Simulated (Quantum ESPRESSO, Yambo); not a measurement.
# A GW chain in Yambo: Te2W (2H monolayer), part 2 of 3

Wanted: ground state, empty states, screening and self-energy for Te2W (2H monolayer).

Quantum ESPRESSO 7.5 and Yambo 5.3.0; PBE and many-body steps on it, plane waves. Known limits of the many-body steps: not at the basis limit; no spin-orbit coupling.

So far. Step 2 (Ground state): The gap is direct, at (0.333, 0.333, 0.000). Step 3 (Bands along the symmetry lines): The gap is 1.053 eV, as in the run before at this level.

### Step 4. Empty states on the mesh, 6×6×1 mesh, 118 bands

Level of this step: DFT, PBE, plane waves, norm-conserving pseudopotentials (Quantum ESPRESSO).

The sums over transitions need many empty states on a uniform mesh; this step solves for them.

The input, pw.in:

```
&control
  calculation = 'nscf'
  prefix = 'x'
  outdir = 'o'
  pseudo_dir = 'pseudo'
/
&system
  ibrav = 0
  nat = 3
  ntyp = 2
  ecutwfc = 88.0
  nbnd = 118
  force_symmorphic = .true.
/
&electrons
  conv_thr = 1e-9
  electron_maxstep = 80
  diago_full_acc = .true.
  diago_thr_init = 5e-6
/
ATOMIC_SPECIES
  W 183.84 W.upf
  Te 127.6 Te.upf
CELL_PARAMETERS angstrom
  3.5629573132 0.0000000002 0.0000000000
  -1.7814786568 3.0856115457 0.0000000000
  0.0000000000 0.0000000000 17.0000000000
ATOMIC_POSITIONS crystal
  W 0.3333333333 0.6666666667 0.5000000000
  Te 0.6666666667 0.3333333333 0.6068406642
  Te 0.6666666667 0.3333333333 0.3931593358
K_POINTS automatic
  6 6 1 0 0 0
```

The run is started by

```bash
> OMP_NUM_THREADS=1 mpirun -n 4 pw.x -nk 4 -in pw.in > pw.out
```

Output:

```text
[banner, memory and clock lines left out]
Program PWSCF v.7.5 starts

     Atomic positions and unit cell read from directory:
     o/x.save/

     Message from routine setup:
     using ibrav=0 with symmetry is DISCOURAGED, use correct ibrav instead

     G-vector sticks info

     bravais-lattice index     =            0
     lattice parameter (alat)  =       6.7330  a.u.
     unit-cell volume          =    1261.2390 (a.u.)^3
     number of atoms/cell      =            3
     number of atomic types    =            2
     number of electrons       =        62.00
     number of Kohn-Sham states=          118
     kinetic-energy cutoff     =      88.0000  Ry
     charge density cutoff     =     352.0000  Ry
     Exchange-correlation= PBE
                           (   1   4   3   4   0   0   0)

     celldm(1)=   6.733014  celldm(2)=   0.000000  celldm(3)=   0.000000
     celldm(4)=   0.000000  celldm(5)=   0.000000  celldm(6)=   0.000000

     crystal axes: (cart. coord. in units of alat)
               a(1) = (   1.000000   0.000000   0.000000 )
               a(2) = (  -0.500000   0.866025   0.000000 )
               a(3) = (   0.000000   0.000000   4.771317 )

     reciprocal axes: (cart. coord. in units 2 pi/alat)
               b(1) = (  1.000000  0.577350 -0.000000 )
               b(2) = ( -0.000000  1.154701  0.000000 )
               b(3) = (  0.000000 -0.000000  0.209586 )
     Pseudo is Norm-conserving + core correction, Zval = 14.0
     Generated using ONCVPSP code by D. R. Hamann
     Using radial grid of 1396 points,  8 beta functions with:
     Pseudo is Norm-conserving + core correction, Zval = 24.0
     Generated using ONCVPSP code by D. R. Hamann
     Using radial grid of 1294 points,  8 beta functions with:
     W                14.00   183.84000     W ( 1.00)
     Te               24.00   127.60000     Te( 1.00)

     12 Sym. Ops. (no inversion) found

   Cartesian axes

     site n.     atom                  positions (alat units)
         1        W      tau(   1) = (  -0.0000000   0.5773503   2.3856587  )
         2        Te     tau(   2) = (   0.5000000   0.2886751   2.8954294  )
         3        Te     tau(   3) = (   0.5000000   0.2886751   1.8758880  )

     number of k points=     7
                       cart. coord. in units 2pi/alat
        k(    1) = (   0.0000000   0.0000000   0.0000000), wk =   0.0555556
        k(    2) = (  -0.0000000   0.1924501   0.0000000), wk =   0.3333333
        k(    3) = (  -0.0000000   0.3849002   0.0000000), wk =   0.3333333
        k(    4) = (   0.0000000  -0.5773503   0.0000000), wk =   0.1666667
        k(    5) = (   0.1666667   0.2886751   0.0000000), wk =   0.3333333
        k(    6) = (   0.1666667   0.4811252   0.0000000), wk =   0.6666667
        k(    7) = (   0.3333333   0.5773503   0.0000000), wk =   0.1111111

     Dense  grid:   140513 G-vectors     FFT dimensions: (  45,  45, 192)

     The potential is recalculated from file :
     o/x.save/charge-density

     Starting wfcs are   36 randomized atomic wfcs +   82 random wfcs

     Band Structure Calculation

     End of band structure calculation

          k = 0.0000 0.0000 0.0000 ( 17489 PWs)   bands (ev):

  -156.3903-156.3903-106.4367-106.4367-106.4367-106.4367-106.3753-106.3752
   -71.1036 -35.2961 -35.2798 -35.2798 -33.7277 -33.7277 -33.7178 -33.7178
   -33.6720 -33.6720 -33.6625 -33.6611 -33.6611 -33.6542 -10.0601  -8.9126
    -2.6461   0.9332   1.0960   1.0960   1.9929   1.9929   2.3959   5.9141
[...]
[... 3 further rows ...]
[...]
33.0165  33.9074  33.9074  34.5772  34.7286  34.7287

          k =-0.0000 0.1925 0.0000 ( 17517 PWs)   bands (ev):

  -156.3903-156.3903-106.4368-106.4368-106.4367-106.4367-106.3753-106.3752
[...]
[... 3 further rows ...]
[...]
33.7508  33.7973  33.9759  34.0278  34.1913  35.0755

          k =-0.0000 0.3849 0.0000 ( 17580 PWs)   bands (ev):

  -156.3903-156.3903-106.4368-106.4368-106.4368-106.4368-106.3753-106.3752
[...]
22.8979  22.9886  23.3500  23.4486  24.0161  24.5018  24.7983  25.0309
     [... 3 further rows ...]
    32.3893  32.6464  32.6855  32.7459  33.2133  33.2907  33.8142  34.0218
    34.3047  34.3786  34.6978  34.9526  35.3152  35.3770

          k = 0.0000-0.5774 0.0000 ( 17584 PWs)   bands (ev):

     [... further k-points ...]

     highest occupied, lowest unoccupied level (ev):     2.9054    3.9582

     XML data file, pseudopotentials, collected wavefunctions
```

Wall time 51 s (4 MPI ranks of Arm Neoverse V2, shared host); peak memory 1.2 GiB.

Numbers from this step:

* gap: 1.053 eV
* k of the valence top: 0.3333, 0.3333, 0
* k of the conduction bottom: 0.3333, 0.3333, 0
* least direct gap: 1.053 eV
* k points computed: 7
* lowest point of the top converged band, above the valence top: 31.82 eV

On this mesh the gap is 1.053 eV.

### Step 5. Conversion and set-up

This step: Yambo 5.3.0; conversion and set-up on PBE, plane waves, norm-conserving pseudopotentials.

The states are converted to the many-body program's format and the q mesh is built.

The run is started by

```bash
> (cd o/x.save; p2y > p2y.log; mv SAVE ../..); yambo > setup.log
```

Output:

```text
 Yambo, version 5.3.0

 [02] CORE Variables Setup
 =========================

  [02.01] Unit cells
  ==================

  Cell kind             :  HCP
  Atoms in the cell     :  W  Te
  number of W  atoms    :  1
  number of Te atoms    :  2

  List of atomic masses
  Mass of W     :  183.8400
  Mass of Te    :  127.6000

  List of atomic coordinates    : [cc]
  W1       : -0.58861E-09   3.8873       16.063      order 1
  Te1       :   3.36651   1.94365  19.49497  order 2
  Te2       :   3.36651   1.94365  12.63038  order 3

  Alat factors          :   6.73301   5.83096  32.12534 [a.u.]
  Direct lattice volume :   1261.24    [a.u.]
  Direct lattice vectors:  A[ 1 ]  A[ 2 ]  A[ 3 ]
   A[ 1 ]:   1.0000      0.64817E-10   0.0000      [iru]
    6.7330      0.37795E-09   0.0000      [cc]
   A[ 2 ]: -0.500000  1.000000  0.000000  [iru]
  -3.366507  5.830961  0.000000  [cc]
   A[ 3 ]:  0.000000  0.000000  1.000000  [iru]
    0.00000   0.00000  32.12534  [cc]

  Recip. lattice volume :  0.196672 [a.u.]
  Recip. lattice vectors:  B[ 1 ]  B[ 2 ]  B[ 3 ]
   B[ 1 ]:  1.000000  0.500000  0.000000  [iku]
   0.933191  0.538778 -0.000000  [cc]
   B[ 2 ]: -0.64817E-10   1.0000       0.0000      [iku]
  -0.60487E-10   1.0776       0.0000      [cc]
   B[ 3 ]:  0.000000  0.000000  1.000000  [iku]
   0.000000 -0.000000  0.195583  [cc]

  [02.02] Symmetries
  ==================

  Inversion symmetry    : yes
  Spatial inversion     : no
  Inversion index       :  13
  K-space Time-reversal : yes
  Magnetic symmetries   : no
  Time-reversal derived K-space symmetries:  13  24
  Group table correct   : yes
  Symmetries units      :  [cc]

   [S  1]:   1.0000     -0.16610E-26   0.0000      0.49543E-16   1.0000       0.0000       0.0000       0.0000       1.0000
   [S  2]:  -1.0000     -0.11227E-09   0.0000     -0.12963E-09   1.0000       0.0000       0.0000       0.0000      -1.0000
   [S  3]: -0.500000  0.866025  0.000000 -0.866025 -0.500000  0.000000  0.000000  0.000000  1.000000
[...]
[S  9]: -0.500000 -0.866025  0.000000  0.866025 -0.500000  0.000000  0.000000  0.000000 -1.000000
   [S 10]: -0.500000  0.866025  0.000000 -0.866025 -0.500000  0.000000  0.000000  0.000000 -1.000000
     [... 12 further rows ...]
   [S*23]: -0.500000 -0.866025 -0.000000 -0.866025  0.500000 -0.000000 -0.000000 -0.000000 -1.000000
   [S*24]: -0.500000  0.866025 -0.000000  0.866025  0.500000 -0.000000 -0.000000 -0.000000 -1.000000

  [02.03] Reciprocal space
  ========================

  nG shells         :   6376
  nG charge         :  140513
  nG WFs            :  21027
  nC WFs            :  17613
  G-vecs. in first 80 shells:  [ Number ]
     1    3    5    7    9   11   17   29   41
    43   55   67   69   81   83   95  107  109
   115  127  139  151  153  165  177  189  201
[...]
777   789   801   803   815   827   851   863
  ...
[...]
K/Q-points units:
  rlu = crystal or reduced units; cc = cartesian coordinates; iku = interal k-units

  K [1]          [rlu]:  0.000000  0.000000  0.000000
         WF components:  17489
  K [2]          [rlu]: -0.94630E-26  0.16667       0.0000
         WF components:  17517
  K [3]          [rlu]: -0.60014E-26  0.33333       0.0000
         WF components:  17580
  K [4]          [rlu]:  0.11909E-25 -0.50000       0.0000
         WF components:  17584
  K [5]          [rlu]:  0.166667  0.166667  0.000000
         WF components:  17572
  K [6]          [rlu]:  0.166667  0.333333  0.000000
         WF components:  17613
  K [7]          [rlu]:  0.333333  0.333333  0.000000
         WF components:  17610

  [02.05] Energies & Occupations
  ==============================

  [X] === General ===
  [X] Electronic Temperature                        :  0.000000  0.000000 [eV K]
  [X] Bosonic    Temperature                        :  0.000000  0.000000 [eV K]
  [X] Finite Temperature mode                       : no
  [X] El. density                                   :  0.33173E+24 [cm-3]
  [X] Fermi Level                                   :  2.905434 [eV]

  [X] === Gaps and Widths ===
  [X] Conduction Band Min                           :  1.052802 [eV]
  [X] Valence Band Max                              :  0.000000 [eV]
  [X] Filled Bands                                  :  31
  [X] Empty Bands                                   :   32  118
  [X] Direct Gap                                    :  1.052802 [eV]
  [X] Direct Gap localized at k                     :   7
  [X] Indirect Gap                                  :  1.052802 [eV]
  [X] Indirect Gap between kpts                     :   7   7
  [X] Last valence band width                       :  0.858507 [eV]
  [X] 1st conduction band width                     :  1.955888 [eV]

  E @ K [1]:  [eV]
  -159.2957 -159.2957 -109.3421 -109.3421 -109.3421 -109.3421 -109.2807 -109.2807
[...]
occ @ K [1]
[...]
E @ K [2]:  [eV]
[...]
occ @ K [2]
[...]
E @ K [3]:  [eV]
[...]
occ @ K [3]
[...]
E @ K [4]:  [eV]
[...]
occ @ K [4]
[...]
E @ K [5]:  [eV]
[...]
occ @ K [5]
[...]
E @ K [6]:  [eV]
[...]
occ @ K [6]
[...]
E @ K [7]:  [eV]
[...]
occ @ K [7]
[...]
0.000000  0.000000  0.000000  0.000000  0.000000  0.000000  0.000000  0.000000
   0.000000  0.000000  0.000000  0.000000  0.000000  0.000000  0.000000  0.000000

 [03] Transferred momenta grid and indexing
 ==========================================

 IBZ Q-points                                      :   7
 BZ  Q-points                                      :   36

 K/Q-points units:
 rlu = crystal or reduced units; cc = cartesian coordinates; iku = interal k-units

 Q [1]          [rlu]:  0.000000  0.000000  0.000000
 Q [2]          [rlu]:  0.95346E-17  0.16667       0.0000
 Q [3]          [rlu]:  0.19069E-16  0.33333       0.0000
 Q [4]          [rlu]: -0.28604E-16 -0.50000       0.0000
 Q [5]          [rlu]:  0.166667  0.166667  0.000000
 Q [6]          [rlu]:  0.166667  0.333333  0.000000
 Q [7]          [rlu]:  0.333333  0.333333  0.000000

  [03.01] X indexes
  =================

   [03.01.01] Sigma indexes
   ========================

 [06] Game Over & Game summary
```

[end of part 2 of 3]

[Paths, hosts, dates, memory and timing lines, banners, echoed tables and standing remarks are left out of the program output.]

[Logs are printed without paths, hosts, clocks, repeated set-up lines and the standing remarks that a program may print on its own settings, such as how far it seeks lower states.]

[Runs of the session that timed out or met a known fault of the program may be left out.]

[Hosts, paths, dates, database ids (printed as entryN), source tags and the programs' standing remarks are cut or masked in the printed files.]
